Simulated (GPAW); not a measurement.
# Quasiparticle gap of Te2W (bilayer of trigonal-prismatic sheets, stacked parallel) in GPAW, part 2 of 2

Aim: the G0W0 gap of Te2W (bilayer of trigonal-prismatic sheets, stacked parallel) on LDA, step by step.

GPAW 26.7.0; LDA and many-body steps on it, plane waves. Known limits of the many-body steps: not at the basis limit; no spin-orbit coupling.

So far. Step 4 (Bands along the symmetry lines): The gap is 1.121 eV, −0.042 eV from the run before at this level. Step 5 (Empty states on the mesh, 9×9×1 mesh, 373 bands): On this mesh the gap is 1.174 eV.

## Step 6: Screening and self-energy, 9×9×1 mesh, 168 bands, screening to 48 eV

Now the one-shot GW correction: screening in the RPA, then the self-energy of the levels asked for.

This step: G0W0 on LDA, plane waves, PAW.

Input file run.py:

```python
import json
import numpy as np
from gpaw.mpi import world
from gpaw.response.g0w0 import G0W0

gw = G0W0('full.gpw',
    filename='gw',
    kpts=[0, 6],
    bands=(24, 28),
    ecut=48,
    nbands=168,
    truncation='2D',
    integrate_gamma='sphere',
    q0_correction=True,
    frequencies={'type': 'nonlinear', 'domega0': 0.15, 'omega2': 15.0},
    eta=0.1,
    nblocksmax=True)
gw.calculate()
res = {mode: {k: v for k, v in r.items() if k != 'sigma_eskwn'}
       for mode, r in gw.all_results.items()}

if world.rank == 0:
    with open('result.json', 'w') as f:
        json.dump(res, f, default=lambda x: x.tolist())
```

The run is started by

```console
$ mpirun -n 8 gpaw python run.py
```

Numbers of over 12 decimals in the logs are rounded to 6 here.

The log of the run:

```text
Using integrator: PointIntegrator
NonLinearFrequencyDescriptor(from 0.000 to 113.435 eV, 184 points)
Nonperiodic BCs:  [False False  True]
Using integrator: PointIntegrator
NonLinearFrequencyDescriptor(from 0.000 to 113.435 eV, 184 points)
Nonperiodic BCs:  [False False  True]
Applying analytical 2D correction to W:
    Evaluating Gamma point contribution to W on a 27x27x1 grid
  ___  _ _ _
 |   || | | |
 | | || | | |
 |__ ||_____|
 |___|

BZ k-points: Symmetries present (total): 6

  [... matrices ...]
81 k-points: 9 x 9 x 1 Monkhorst-Pack grid
12 k-points in the irreducible part of the Brillouin zone
       k-points in crystal coordinates                weights
   0:     0.00000000    0.00000000    0.00000000          1/81
   1:     0.11111111    0.00000000    0.00000000          6/81
   2:     0.22222222   -0.11111111    0.00000000          6/81
   3:     0.22222222    0.00000000    0.00000000          6/81
   4:     0.33333333   -0.11111111    0.00000000         12/81
   5:     0.33333333    0.00000000    0.00000000          6/81
   6:     0.33333333    0.33333333    0.00000000          2/81
   7:     0.44444444   -0.22222222    0.00000000          6/81
   8:     0.44444444   -0.11111111    0.00000000         12/81
   9:     0.44444444    0.00000000    0.00000000          6/81
          ...
  11:     0.44444444    0.44444444    0.00000000          6/81

Distributing spins, k-points and bands (1 x 2 x 4) over 1 process
Number of blocks: 8

Quasi particle states:
k-points (IBZ indices): [0, 6]
Band range: (24, 28)
  [... matrices ...]
Computational parameters:
Plane wave cut-off: 48 eV
Number of bands: 168
Coulomb cutoff: 2D
Broadening: 0.1 eV

fxc modes: GW
Kernel: RPA
Using full-frequency real axis integration
Summing all q:

Calculating screened Coulomb potential
2D Coulomb truncation
NonLinearFrequencyDescriptor(from 0.000 to 113.435 eV, 184 points)
Removing empty qpoint cache files...

Calculating chi0 body with:
    Ground state adapter containing:
    Number of spins: 1
    Number of kpoints: 81
    Number of irreducible kpoints: 12
    Number of completely occupied states: 26
    Number of partially occupied states: 26
    Occupied states memory: 13.88232421875 M / cpu

    Linear response parametrization:
    q_c: [0.0, 0.0, 0.0]
    Number of frequency points: 184
    Planewave cutoff: 48.0
    Number of bands: 168
    Number of planewaves: 139
    Broadening (eta): 0.1
    comm.size: 8
    kncomm.size: 1
    blockcomm.size: 8

    Memory estimate of potentially large arrays:
        chi0_wGG: 6.780746 M / cpu
Integrating chi0 body.

Symmetries of q_c:
    Direct symmetries (Uq -> q): 6
    Indirect symmetries (TUq -> q): 6
In total 12 allowed symmetries.

  [... matrices ...]
12 groups of equivalent kpoints. 85.185185% reduction.

Integral kind: spectral function
Integrating chi0 head and wings.

Symmetries of q_c:
    Direct symmetries (Uq -> q): 6
    Indirect symmetries (TUq -> q): 6
In total 12 allowed symmetries.

  [... matrices ...]
12 groups of equivalent kpoints. 85.185185% reduction.

Integral kind: spectral function wings

Calculating chi0 body with:
    Ground state adapter containing:
    Number of spins: 1
    Number of kpoints: 81
    Number of irreducible kpoints: 12
    Number of completely occupied states: 26
    Number of partially occupied states: 26
[... the further q-points ...]

Results:
f:      Occupation numbers
eps:     KS-eigenvalues [eV]
vxc:     KS vxc [eV]
exx:     Exact exchange [eV]
sigma:   Self-energies [eV]
dsigma:  Self-energy derivatives
Z:       Renormalization factors
qp:      QP-energies [eV]

k-point 0 (0): (0.000, 0.000, 0.000)                GW
band       f     eps     vxc     exx   sigma  dsigma       Z      qp
                                                                   GW
  24   1.000   2.935 -16.547 -17.406   1.433  -0.371   0.729   3.354
  25   1.000   3.761 -17.871 -18.209   1.102  -0.342   0.745   4.331
  26   0.000   7.019 -17.206 -12.676  -3.015  -0.351   0.740   8.140
  27   0.000   7.019 -17.206 -12.676  -3.015  -0.351   0.740   8.140

k-point 1 (6): (0.333, 0.333, 0.000)                GW
band       f     eps     vxc     exx   sigma  dsigma       Z      qp
                                                                   GW
  24   1.000   3.690 -17.488 -17.447   0.754  -0.358   0.736   4.275
  25   1.000   3.780 -17.657 -17.582   0.740  -0.358   0.737   4.381
  26   0.000   4.953 -19.330 -15.018  -2.725  -0.360   0.735   6.120
  27   0.000   5.012 -19.337 -15.051  -2.697  -0.361   0.735   6.179
```

It took 7.4 min on 8 MPI ranks of Arm Neoverse V1, shared host; peak memory 4.1 GiB; 52 min of CPU time.

Numbers from this step:

```yaml
g0w0_gap_on_the_points_computed: 1.739 eV
least_direct_g0w0_gap_on_the_computed_points: 1.739 eV
z_at_the_valence_top: 0.7366
z_at_the_conduction_bottom: 0.7351
starting_gap_on_the_mesh: 1.174 eV
k_of_the_valence_top: 0.3333, 0.3333, 0
k_of_the_conduction_bottom: 0.3333, 0.3333, 0
```

The gap on the mesh goes from 1.17 eV to 1.74 eV, a correction of +0.57 eV.

Limits: finite bands, cutoff and mesh; no spin-orbit coupling. v1 is the top filled band, c1 the lowest empty one. The levels before and after the correction (eV, zero at the valence-band top of each column):

```
           conduction bottom  valence top
Kohn-Sham               1.17         0.00
     G0W0               1.74         0.00
```

```
                        level  energy (eV)
Kohn-Sham  (0.333 0.333 0) v2       -0.089
Kohn-Sham  (0.333 0.333 0) v1        0.000
Kohn-Sham  (0.333 0.333 0) c1        1.174
Kohn-Sham  (0.333 0.333 0) c2        1.233
     G0W0  (0.333 0.333 0) v2       -0.106
     G0W0  (0.333 0.333 0) v1        0.000
     G0W0  (0.333 0.333 0) c1        1.739
     G0W0  (0.333 0.333 0) c2        1.799
```

## Step 7: Where the time went

Times are wall times on 8 MPI ranks of Arm Neoverse V1, shared host, good to a factor of about two.

```
                          step     time  share  memory (GiB)
                    relaxation     96 s   10 %           2.1
                  ground state     31 s    3 %           1.4
bands along the symmetry lines     41 s    4 %           1.6
      empty states on the mesh  6.4 min   39 %            14
     screening and self-energy  7.4 min   45 %           4.1
```

## Step 8: Results

| Property | Result |
| --- | --- |
| LDA gap | 1.12 eV, indirect |
| G0W0 gap on the mesh | 1.74 eV |
| G0W0 gap over the zone (rigid shift) | 1.69 eV |
| GW settings | 9×9×1 mesh, 168 bands, screening to 48 eV, full frequency, Hilbert transform |
| known limits | not at the basis limit; no spin-orbit coupling |

**Reading.** G0W0 moves the gap on the mesh from 1.17 eV to 1.74 eV (+0.57 eV), with Z of 0.74 and 0.74 at the edges. The mesh misses the band edges by 0.05 eV in all; a rigid shift gives 1.69 eV for the zone. Only 2 of the mesh's irreducible points were corrected, so a valley elsewhere could overtake. Bands and cutoff are finite, so the gap is not at the basis limit. The miss can reach some tenths of an eV and take either sign; the mesh is an error of its own. These stock PAW sets were not made for GW; the filled d or f shell of Te and W lies in the frozen core, which bears on start and correction. In the G0W0 run levels were corrected at 2 k points alone, so a gap called «on the mesh» is the least over those, and an edge elsewhere would be missed. A denser mesh or path gives a starting gap of 1.12 eV: the GW mesh misses a band edge, so its gaps are not the fundamental one. The many-body steps are scalar-relativistic: spin-orbit coupling is not in them.

[Paths, hosts, dates, memory and timing lines, banners, echoed tables and standing remarks are left out of the program output.]

[Logs are printed without paths, hosts, clocks, repeated set-up lines and the standing remarks that a program may print on its own settings, such as how far it seeks lower states.]

[Runs of the session that timed out or met a known fault of the program may be left out.]

[Hosts, paths, dates, database ids (printed as entryN), source tags and the programs' standing remarks are cut or masked in the printed files.]
